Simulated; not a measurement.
# ScCl3 bilayer (AA) in a perpendicular field, part 2 of 4

Wanted: the out-of-plane response of the ScCl3 bilayer (AA). A positive field points along +c.

Plane-wave DFT, PBE-D3(BJ), built-in PAW.

So far. Step 2 (Relaxing the slab): The lattice constant a goes from 6.703 to 6.354 Å.

## Step 3: Single point, field 0, start network

A sawtooth potential applies the field, turning back in the middle of the vacuum. With the dipole correction the typed value is the field outside the slab. The induced dipole is small, so the SCF threshold is tight.

The cell differs from the one that the last finished run ended in (c 49.413 → 26.816 Å).

The input, input.yaml:

```yaml
crystal:
  lattice:
    - [6.3542857664, 0.0, 0.0]
    - [-3.1771428832, 5.5029728966, 0.0]
    - [0.0, 0.0, 26.8163007513]
  atoms:
    - { symbol: Cl, position: [0.6415935208, 0.0, 0.335616761] }
    - { symbol: Cl, position: [0.0, 0.6415935208, 0.335616761] }
    - { symbol: Cl, position: [0.3584064792, 0.3584064792, 0.335616761] }
    - { symbol: Sc, position: [0.3333333333, 0.6666666667, 0.3887848629] }
    - { symbol: Sc, position: [0.6666666667, 0.3333333333, 0.3887848629] }
    - { symbol: Cl, position: [0.3549019023, 0.0, 0.4414342315] }
    - { symbol: Cl, position: [0.0, 0.3549019023, 0.4414342315] }
    - { symbol: Cl, position: [0.6450980977, 0.6450980977, 0.4414342315] }
    - { symbol: Cl, position: [0.6450980977, 0.0, 0.5585657685] }
    - { symbol: Cl, position: [0.0, 0.6450980977, 0.5585657685] }
    - { symbol: Cl, position: [0.3549019023, 0.3549019023, 0.5585657685] }
    - { symbol: Sc, position: [0.3333333333, 0.6666666667, 0.6112151371] }
    - { symbol: Sc, position: [0.6666666667, 0.3333333333, 0.6112151371] }
    - { symbol: Cl, position: [0.3584064792, 0.0, 0.664383239] }
    - { symbol: Cl, position: [0.0, 0.3584064792, 0.664383239] }
    - { symbol: Cl, position: [0.6415935208, 0.6415935208, 0.664383239] }
kpoints:
  mp_grid: { grid: [12, 12, 1] }
  band_path:
    path: [[0, 0, 0], [0.5, 0, 0], [0.33333333, 0.33333333, 0], [0, 0, 0]]
    npoints: 16
hamiltonian:
  xc: pbe
  dispersion: d3bj
scf:
  occupations: { method: fermi_dirac, width: 0.02585 }
  convergence: { dr2_threshold: 1.0e-10 }
efield:
  axis: 3
  dipole_correction: true
  ramp_position: 0.97
  ramp_width: 0.06
  amplitude: 0
output:
  dos: { projected: true, e_range: [-6, 5] }
  bader: true
  write_potential: true
  write_density: true
  volumetric_format: npy
  elf: true
```

Launch:

```console
> dft run input.yaml --threads 4 --pin off --max-ram 12288MiB --backend cpu --events-out ev --progress --plain --runs-dir out
```

Numbers of over 12 decimals in the logs are rounded to 6 here.

What it wrote:

```text
[...]
Crystal: 16 atoms, lattice volume = 937.698 Å³
Basis set: ecut = 420 eV, 18377 PW (Γ)
Bands: 80, of which v1, the nominal top of the filled ones, is band 64 counted from 1 (63 counted from 0)
Symmetry: 6 space group operations
k-points: 19 of 144 (time reversal used)
[...]
SCF iter   1: F=—  HF=-21534.159343 eV  |F-HF|=—  |Δ(HF+E_count)|=         —  Δρ=5.59e-4  dr2=3.01e-3  ethr=1.77e-3  p=0.000 e·Å  D=8.13e-14 V/Å  ΔV_dip=-0.00 eV  dr2_dipole=1.62e-9  V_vac-E_F(+/−)=6.28/6.28 eV  ⟨swp⟩=6.4  Hψ=6114  notcnv=0
efield: sawtooth ramp at fractional position 0.9700 (set: `efield.ramp_position`, or a place that a band, a saddle search or an elastic batch's reference lends), width 0.0600; the density the first Hamiltonian is built on has a dipole p = 0.000 e·Å; the dipole correction subtracts the counter field D = 8.13e-14 V/Å, which shifts the + side's vacuum level by -0.00 eV against the − side's; the planar-averaged density in the ramp window peaks in size at 7.0e-7 e/Å³
[...]
SCF iter   2: F=—  HF=-21534.161854 eV  |F-HF|=—  |Δ(HF+E_count)|=   2.51e-3  Δρ=2.82e-4  dr2=4.58e-4  ethr=2.35e-6  p=-0.000 e·Å  D=-4.35e-6 V/Å  ΔV_dip=0.00 eV  dr2_dipole=9.20e-10  V_vac-E_F(+/−)=6.24/6.24 eV  ⟨swp⟩=3.2  Hψ=3809  notcnv=0  defer=170
[...]
SCF iter  10: F=-21534.162197 eV  HF=-21534.162197 eV  |F-HF|=5.09e-11  |Δ(HF+E_count)|=  7.28e-11  Δρ=3.18e-8  dr2=1.37e-11  ethr=1.00e-12  p=0.000 e·Å  D=3.20e-9 V/Å  ΔV_dip=-0.00 eV  dr2_dipole=8.25e-17  V_vac-E_F(+/−)=6.22/6.22 eV  ⟨swp⟩=8.6  Hψ=4135  notcnv=0
SCF 1 converged in 10 iterations: F = -21534.162197 eV  dr2 = 1.37e-11
[...]
NSCF: frozen V_eff on 49 k-points
efield: sawtooth ramp at fractional position 0.9700 (kept from the solve that this one continues, or follows in the run), width 0.0600; the density the first Hamiltonian is built on has a dipole p = 0.000 e·Å; the dipole correction subtracts the counter field D = 3.20e-9 V/Å, which shifts the + side's vacuum level by -0.00 eV against the − side's; the planar-averaged density in the ramp window peaks in size at 2.6e-7 e/Å³
[...]
SCF converged after 10 iterations
Free energy (F): -21534.162197 eV
[...]
Internal energy: -21534.162197 eV  (E = F + TS)
E sigma→0 (E₀):  -21534.162197 eV
Fermi energy:    -1.860621 eV
Dipole field:    D = -0.000000 V/Å  (p = -0.000000 e·Å, saw-weighted, corrected)
Work function:   Φ+ = 6.2200 eV   Φ− = 6.2200 eV
Levels:          The Fermi level and band energies are counted from a zero that moves with the ramp; work functions are not
[...]
--- Band table (eV; the first three rows and the last of 19) ---
  k-point 0: bands = [... 60 lower, -3.8127, -3.8127, -3.7892, -3.7892, 0.3674, 0.3674, 0.3962, 0.3962, ... 12 higher]
  k-point 1: bands = [... 60 lower, -3.8507, -3.8295, -3.8177, -3.8031, 0.3255, 0.3408, 0.3709, 0.3759, ... 12 higher]
  k-point 2: bands = [... 60 lower, -3.8976, -3.8325, -3.8265, -3.8111, 0.2632, 0.2735, 0.3163, 0.3503, ... 12 higher]
  k-point 18: bands = [... 60 lower, -4.0140, -3.9597, -3.8495, -3.8495, 0.0556, 0.0556, 0.0799, 0.0799, ... 12 higher]
--- Bader charges: 16 sites ---
  site symbol  charge [e]  shift [e]
     0     Cl     -0.6446     0.0002
     1     Cl     -0.6446     0.0002
     2     Cl     -0.6446     0.0002
     3     Sc      1.9347     0.0005
     4     Sc      1.9347     0.0005
     5     Cl     -0.6452     0.0002
     6     Cl     -0.6452     0.0002
     7     Cl     -0.6452     0.0002
     8     Cl     -0.6452     0.0002
     9     Cl     -0.6452     0.0002
    10     Cl     -0.6452     0.0002
    11     Sc      1.9347     0.0005
    12     Sc      1.9347     0.0005
    13     Cl     -0.6446     0.0002
    14     Cl     -0.6446     0.0002
    15     Cl     -0.6446     0.0002
  estimated error of the sums over rays = 4.3e-4 e
```

Run time: 1.8 min. Hardware: 4 threads of Intel Xeon Platinum 8375C at 2.90GHz (Ice Lake), shared host; peak memory 3.6 GiB; 6.9 min of CPU time.

Reading the cycles: dr2 is the Hartree energy of the density residual (eV), the measure of convergence; HF is the Harris–Foulkes estimate of the energy, which meets the free energy F at convergence.

This step gave:

```
dipole along the normal            : -1.27e-8 e·Å
gap along the path                 : 3.783 eV
smallest direct gap along the path : 3.783 eV
ionisation energy, upper face      : 8.107 eV
electron affinity, upper face      : 4.324 eV
gap, the smaller of path and mesh  : 3.783 eV
```

Running mean over a fixed 2.5 Å (it still follows the layers) of the planar mean; the ramp of the sawtooth is left out. Electron's electrostatic potential energy less the Fermi level against z:

| z (Å) | electron's electrostatic potential energy less the Fermi level (eV) |
| --- | --- |
| 4 | 6.22 |
| 5 | 6.22 |
| 6 | 6.21 |
| 7 | 5.84 |
| 8 | 2.32 |
| 9 | -1.31 |
| 10 | -3.60 |
| 11 | -3.65 |
| 12 | -0.778 |
| 13 | 2.56 |
| 14 | 1.95 |
| 15 | -1.49 |
| 16 | -3.63 |
| 17 | -3.60 |
| 18 | -0.592 |
| 19 | 3.13 |
| 20 | 6.02 |
| 21 | 6.21 |
| 22 | 6.22 |
| 23 | 6.22 |

The density of states has structure finer than the step of the table below, so its rows give means over 0.25 eV, whole bins alone (the curve runs from -6 to 3.54 eV). Peaks (eV: height): -4.130: 61.7, -3.960: 83.4, -3.680: 68.3, -3.570: 49.9, -2.310: 58.9, 2.460: 68.3, 2.680: 59.3.

Density of states against energy, zero at the Fermi level of the run, which the smearing sets inside the gap; means over each step:

| energy (eV) | density of states (states/eV a cell) |
| --- | --- |
| -5.00 | 0 |
| -4.75 | 6.77 |
| -4.50 | 12.3 |
| -4.25 | 18.0 |
| -4.00 | 38.7 |
| -3.75 | 33.4 |
| -3.50 | 27.9 |
| -3.25 | 12.0 |
| -3.00 | 21.0 |
| -2.75 | 22.7 |
| -2.50 | 32.4 |
| -2.25 | 29.5 |
| -2.00 | 29.8 |
| -1.75 | 0.0823 |
| -1.50 | 0 |
| -1.25 | 0 |
| -1.00 | 0 |
| -0.75 | 0 |
| -0.50 | 0 |
| -0.25 | 0 |
| 0.00 | 0 |
| 0.25 | 0 |
| 0.50 | 0 |
| 0.75 | 0 |
| 1.00 | 0 |
| 1.25 | 0 |
| 1.50 | 0 |
| 1.75 | 0 |
| 2.00 | 27.1 |
| 2.25 | 19.3 |
| 2.50 | 28.7 |
| 2.75 | 21.7 |
| 3.00 | 0 |

Projected DOS per atom over height of the atomic layer and energy from the Fermi level. Layers: Cl3 Sc2 Cl3 Cl3 Sc2 Cl3 from below.

Ten even steps from '_' (0.0 states/eV) to '@' (5.7 states/eV), each cell a mean:
```
____________
__--____--__
__@@____@@__
__%%____%%__
____________
____________
____________
____________
____________
____________
____________
____________
::__::::__::
==__----__==
--__----__--
::__::::__::
--::----::--
--..----..--
....::::....
____________
____________
____________
```
Columns: height of the atomic layer (Å) from 9 to 17.8 (not evenly spaced); rows upwards: energy from the Fermi level (eV) from -5.96 to 3.49.

Electronic bands along the path, in eV, zero at the Fermi level of the run, which the smearing sets inside the gap:

| point | band 61 | band 62 | band 63 | band 64 | band 65 | band 66 | band 67 | band 68 |
| --- | --- | --- | --- | --- | --- | --- | --- | --- |
| Γ | -1.95 | -1.95 | -1.93 | -1.93 | 2.23 | 2.23 | 2.26 | 2.26 |
| halfway | -2.07 | -1.98 | -1.97 | -1.93 | 2.06 | 2.07 | 2.09 | 2.13 |
| M | -2.02 | -1.99 | -1.98 | -1.89 | 1.90 | 1.92 | 1.98 | 2.01 |
| halfway | -2.06 | -2.05 | -1.98 | -1.95 | 1.91 | 1.94 | 1.95 | 1.97 |
| K | -2.15 | -2.10 | -1.99 | -1.99 | 1.92 | 1.92 | 1.94 | 1.94 |
| halfway | -2.07 | -2.04 | -2.00 | -1.93 | 2.04 | 2.05 | 2.06 | 2.08 |
| Γ | -1.95 | -1.95 | -1.93 | -1.93 | 2.23 | 2.23 | 2.26 | 2.26 |

Electrostatic potential energy in the ca plane at fractional y = 0.333, with atoms of Cl and Sc within 0.2 Å of it. With pseudopotentials it is smooth inside the atoms' cores, unlike the true potential.

Ten even steps from '0' (-52 eV) to '9' (4 eV), each cell a mean:
```
99999999972003799999999998400169999999999999
99999998886336899999999988742489999999999999
99999887788788999999998777877899999999999999
99999864357899999999986435789999999999999999
99998730026899999999974101579999999999999999
99998620015899999999873000479999999999999999
99998740026899999999975101589999999999999999
99998865467899999999987545789999999999999999
99877788788999999998778878899999999999999999
99621478999999999973136899999999999999999999
98300169999999999960004899999999999999999999
98400179999999999961005899999999999999999999
99743589999999999984347999999999999999999999
99988899999999999998889999999999999999999999
99999999998778999999999999987899999999999999
99999999985225899999999999732489999999999999
99999999972002799999999998400169999999999999
```
Columns run along c (16.0 Å, from fractional 0.29 to 0.88 of the cell; values clipped at the 3rd and 97th percentile), rows up along a (6.4 Å). Atoms in or near the plane, at fractional coordinates: Cl at (0.34, 0.36), Sc at (0.39, 0.67), Cl at (0.44, 0.00), Cl at (0.56, 0.35), Sc at (0.61, 0.67), Cl at (0.66, 0.00).

ELF in the ca plane at fractional y = 0.333, with atoms of Cl and Sc within 0.2 Å of it. It is the smooth field of the valence electrons, not physical close to the nuclei.

Ten even steps from '0' (0.00) to '9' (0.89), each cell a mean:
```
00000000000000000000000148976998300000003798
00000000000000000000000027999997100000001589
00000000000000000000000012589874000000001248
00000000000000000000002565235531000000146632
00000000000000000000005757501100000000475761
00000000000000000000016616600000000000572471
00000000000000000001115767400000000110376761
00000000000000001246642464100000013565245520
00000000000000013689996200000000037999731000
00000000000000136899899720000000169989983000
00000000000000136998579840000000279956995100
00000000000000136998689840000000279977995100
00000000000000025899999720011100169999984001
00000000000000013578987301466530026899851135
00000000000000000235553115899974002455410379
00000000000000000000000038999997200000002699
00000000000000000000000158965898300000003798
```
Columns run along c (16.0 Å, from fractional 0.06 to 0.66 of the cell), rows up along a (6.4 Å). Atoms in or near the plane, at fractional coordinates: Cl at (0.34, 0.36), Sc at (0.39, 0.67), Cl at (0.44, 0.00), Cl at (0.56, 0.35), Sc at (0.61, 0.67).

Valence density in the ca plane at fractional y = 0.333, with atoms of Cl and Sc within 0.2 Å of it. It is the smooth field of the valence electrons, not physical close to the nuclei.

Values in e/Å³, 9 rows by 16 columns, each cell a mean:
```
0.0 0.0 0.0 0.0 0.0 0.0 0.0 0.0 0.1 0.9 1.3 0.3 0.0 0.0 0.1 1.0
0.0 0.0 0.0 0.0 0.0 0.0 0.0 0.1 0.5 0.5 0.4 0.1 0.0 0.1 0.5 0.5
0.0 0.0 0.0 0.0 0.0 0.0 0.0 0.1 3.9 2.6 0.1 0.0 0.0 0.1 4.3 2.2
0.0 0.0 0.0 0.0 0.0 0.0 0.0 0.1 2.9 1.8 0.1 0.0 0.0 0.2 3.2 1.5
0.0 0.0 0.0 0.0 0.0 0.0 0.2 0.8 0.4 0.1 0.1 0.0 0.2 0.8 0.4 0.1
0.0 0.0 0.0 0.0 0.0 0.0 0.7 1.3 0.6 0.0 0.0 0.0 0.7 1.3 0.5 0.0
0.0 0.0 0.0 0.0 0.0 0.0 0.4 1.3 0.4 0.0 0.0 0.0 0.5 1.4 0.4 0.0
0.0 0.0 0.0 0.0 0.0 0.0 0.1 0.2 0.1 0.3 0.5 0.1 0.1 0.2 0.1 0.3
0.0 0.0 0.0 0.0 0.0 0.0 0.0 0.0 0.1 0.9 1.3 0.3 0.0 0.0 0.1 0.9
```
Columns run along c (16.0 Å, from fractional 0.06 to 0.66 of the cell), rows up along a (6.4 Å). Atoms in or near the plane, at fractional coordinates: Cl at (0.34, 0.36), Sc at (0.39, 0.67), Cl at (0.44, 0.00), Cl at (0.56, 0.35), Sc at (0.61, 0.67).

The gap is 3.78 eV, with the valence edge 8.11 eV and the conduction edge 4.32 eV under the upper vacuum level.

## Step 4: Single point, field 0.03 V/Å

Changes to input.yaml since step 3:

```diff
@@ -38,6 +38,4 @@
   ramp_width: 0.06
-  amplitude: 0
+  amplitude: 0.03
 output:
-  dos: { projected: true, e_range: [-6, 5] }
-  bader: true
   write_potential: true
@@ -45,2 +43 @@
   volumetric_format: npy
-  elf: true
```

What it wrote:

```text
[...]
Crystal: 16 atoms, lattice volume = 937.698 Å³
Basis set: ecut = 420 eV, 18377 PW (Γ)
Bands: 80, of which v1, the nominal top of the filled ones, is band 64 counted from 1 (63 counted from 0)
Symmetry: 6 space group operations
k-points: 19 of 144 (time reversal used)
[...]
k-point 0: bands = [... 60 lower, -3.8305, -3.8305, -3.7682, -3.7682, 0.3483, 0.3483, 0.3822, 0.4152, ... 12 higher]
  k-point 1: bands = [... 60 lower, -3.8506, -3.8346, -3.8143, -3.7805, 0.3023, 0.3514, 0.3587, 0.3657, ... 12 higher]
  k-point 2: bands = [... 60 lower, -3.8968, -3.8481, -3.8093, -3.8004, 0.2379, 0.2951, 0.3022, 0.3617, ... 12 higher]
  k-point 18: bands = [... 60 lower, -4.0172, -3.9564, -3.8447, -3.8447, 0.0352, 0.0352, 0.1003, 0.1003, ... 12 higher]
[key lines of the parts left out:]
SCF converged after 12 iterations
Free energy (F): -21534.162888 eV
Fermi energy:    -1.863904 eV
Dipole field:    D = 0.008889 V/Å  (p = 0.046065 e·Å, saw-weighted, corrected)
```

The job ended after 72 s (4 threads; peak memory 3.2 GiB; 4.7 min of CPU time).

The dipole is 0.0461 e·Å, and the gap 3.755 eV.

## Step 5: Atoms held, field -0.03 V/Å

Changes to input.yaml since step 4:

```diff
@@ -38,3 +38,3 @@
   ramp_width: 0.06
-  amplitude: 0.03
+  amplitude: -0.03
 output:
```

What it wrote:

```text
[...]
Crystal: 16 atoms, lattice volume = 937.698 Å³
Basis set: ecut = 420 eV, 18377 PW (Γ)
Bands: 80, of which v1, the nominal top of the filled ones, is band 64 counted from 1 (63 counted from 0)
Symmetry: 6 space group operations
k-points: 19 of 144 (time reversal used)
[...]
k-point 0: bands = [... 60 lower, -3.8305, -3.8305, -3.7682, -3.7682, 0.3483, 0.3483, 0.3822, 0.4152, ... 12 higher]
  k-point 1: bands = [... 60 lower, -3.8506, -3.8346, -3.8143, -3.7805, 0.3023, 0.3514, 0.3587, 0.3657, ... 12 higher]
  k-point 2: bands = [... 60 lower, -3.8968, -3.8481, -3.8093, -3.8004, 0.2379, 0.2951, 0.3022, 0.3617, ... 12 higher]
  k-point 18: bands = [... 60 lower, -4.0172, -3.9564, -3.8447, -3.8447, 0.0352, 0.0352, 0.1003, 0.1003, ... 12 higher]
[key lines of the parts left out:]
SCF converged after 12 iterations
Free energy (F): -21534.162888 eV
Fermi energy:    -1.863904 eV
Dipole field:    D = -0.008889 V/Å  (p = -0.046065 e·Å, saw-weighted, corrected)
```

Elapsed: 75 s, on 4 threads; peak memory 3.2 GiB.

The dipole is -0.0461 e·Å, and the gap 3.755 eV.

## Step 6: Atoms held, field 0.15 V/Å

Changes to input.yaml since step 5:

```diff
@@ -36,5 +36,5 @@
   dipole_correction: true
-  ramp_position: 0.97
-  ramp_width: 0.06
-  amplitude: -0.03
+  ramp_position: 0.9523
+  ramp_width: 0.0955
+  amplitude: 0.15
 output:
```

What it wrote:

```text
[...]
Crystal: 16 atoms, lattice volume = 937.698 Å³
Basis set: ecut = 420 eV, 18377 PW (Γ)
Bands: 80, of which v1, the nominal top of the filled ones, is band 64 counted from 1 (63 counted from 0)
Symmetry: 6 space group operations
k-points: 19 of 144 (time reversal used)
[...]
k-point 0: bands = [... 60 lower, -3.7838, -3.7838, -3.6430, -3.6430, 0.2297, 0.2297, 0.2671, 0.3104, ... 12 higher]
  k-point 1: bands = [... 60 lower, -3.7964, -3.7791, -3.6942, -3.6557, 0.1821, 0.2331, 0.2434, 0.3685, ... 12 higher]
  k-point 2: bands = [... 60 lower, -3.8893, -3.8091, -3.7241, -3.6820, 0.1172, 0.1807, 0.2428, 0.4170, ... 12 higher]
  k-point 18: bands = [... 60 lower, -4.0303, -3.8930, -3.7629, -3.7629, -0.0843, -0.0843, 0.1821, 0.2186, ... 12 higher]
[key lines of the parts left out:]
SCF converged after 12 iterations
Free energy (F): -21534.179472 eV
Fermi energy:    -1.873302 eV
Dipole field:    D = 0.044450 V/Å  (p = 0.230343 e·Å, saw-weighted, corrected)
```

Elapsed: 70 s, on 4 threads; peak memory 3.2 GiB.

The dipole is 0.230 e·Å, and the gap 3.534 eV.

## Step 7: Atoms held, field 0.25 V/Å

Changes to input.yaml since step 6:

```diff
@@ -38,3 +38,3 @@
   ramp_width: 0.0955
-  amplitude: 0.15
+  amplitude: 0.25
 output:
```

What it wrote:

```text
[...]
Crystal: 16 atoms, lattice volume = 937.698 Å³
Basis set: ecut = 420 eV, 18377 PW (Γ)
Bands: 80, of which v1, the nominal top of the filled ones, is band 64 counted from 1 (63 counted from 0)
Symmetry: 6 space group operations
k-points: 19 of 144 (time reversal used)
[...]
k-point 0: bands = [... 60 lower, -3.7049, -3.7049, -3.5347, -3.5347, 0.1287, 0.1287, 0.1662, 0.2094, ... 12 higher]
  k-point 1: bands = [... 60 lower, -3.7178, -3.7017, -3.5850, -3.5475, 0.0810, 0.1321, 0.1425, 0.2680, ... 12 higher]
  k-point 2: bands = [... 60 lower, -3.8154, -3.7312, -3.6299, -3.5750, 0.0160, 0.0797, 0.1418, 0.3588, ... 12 higher]
  k-point 18: bands = [... 60 lower, -3.9586, -3.8097, -3.6663, -3.6663, -0.1854, -0.1854, 0.0817, 0.3179, ... 12 higher]
[key lines of the parts left out:]
SCF converged after 13 iterations
Free energy (F): -21534.210187 eV
Fermi energy:    -1.872832 eV
Dipole field:    D = 0.074096 V/Å  (p = 0.383967 e·Å, saw-weighted, corrected)
```

Wall time 67 s (4 threads); peak memory 3.2 GiB.

The dipole is 0.384 e·Å, and the gap 3.331 eV.

## Step 8: Single point, field -0.25 V/Å

Changes to input.yaml since step 7:

```diff
@@ -38,4 +38,6 @@
   ramp_width: 0.0955
-  amplitude: 0.25
+  amplitude: -0.25
 output:
+  dos: { projected: true, e_range: [-6, 5] }
+  bader: true
   write_potential: true
@@ -43 +45,2 @@
   volumetric_format: npy
+  elf: true
```

What it wrote:

```text
[...]
Crystal: 16 atoms, lattice volume = 937.698 Å³
Basis set: ecut = 420 eV, 18377 PW (Γ)
Bands: 80, of which v1, the nominal top of the filled ones, is band 64 counted from 1 (63 counted from 0)
Symmetry: 6 space group operations
k-points: 19 of 144 (time reversal used)
[...]
1     Cl     -0.6357     0.0002
     2     Cl     -0.6356     0.0002
     3     Sc      1.9346     0.0005
     4     Sc      1.9347     0.0005
     5     Cl     -0.6522     0.0002
     6     Cl     -0.6522     0.0002
     7     Cl     -0.6522     0.0002
[...]
12     Sc      1.9346     0.0005
    13     Cl     -0.6534     0.0002
    14     Cl     -0.6534     0.0002
    15     Cl     -0.6534     0.0002
  estimated error of the sums over rays = 4.4e-4 e
[key lines of the parts left out:]
SCF converged after 13 iterations
Free energy (F): -21534.210187 eV
Fermi energy:    -1.872360 eV
Dipole field:    D = -0.074096 V/Å  (p = -0.383967 e·Å, saw-weighted, corrected)
```

Run time: 99 s. Hardware: 4 threads; peak memory 3.6 GiB; 6.5 min of CPU time.

The dipole is -0.384 e·Å, and the gap 3.331 eV.

(Continued in part 3 of 4.)

[Logs are printed without paths, hosts, clocks, repeated set-up lines and the standing remarks that a program may print on its own settings, such as how far it seeks lower states.]

[Hosts, paths, dates, database ids (printed as entryN), source tags and the programs' standing remarks are cut or masked in the printed files.]

[Maps of the electrostatic potential energy from the program leave out the sawtooth potential of an applied field or a dipole correction, so their vacuum need not be flat; planar profiles and work functions include it.]
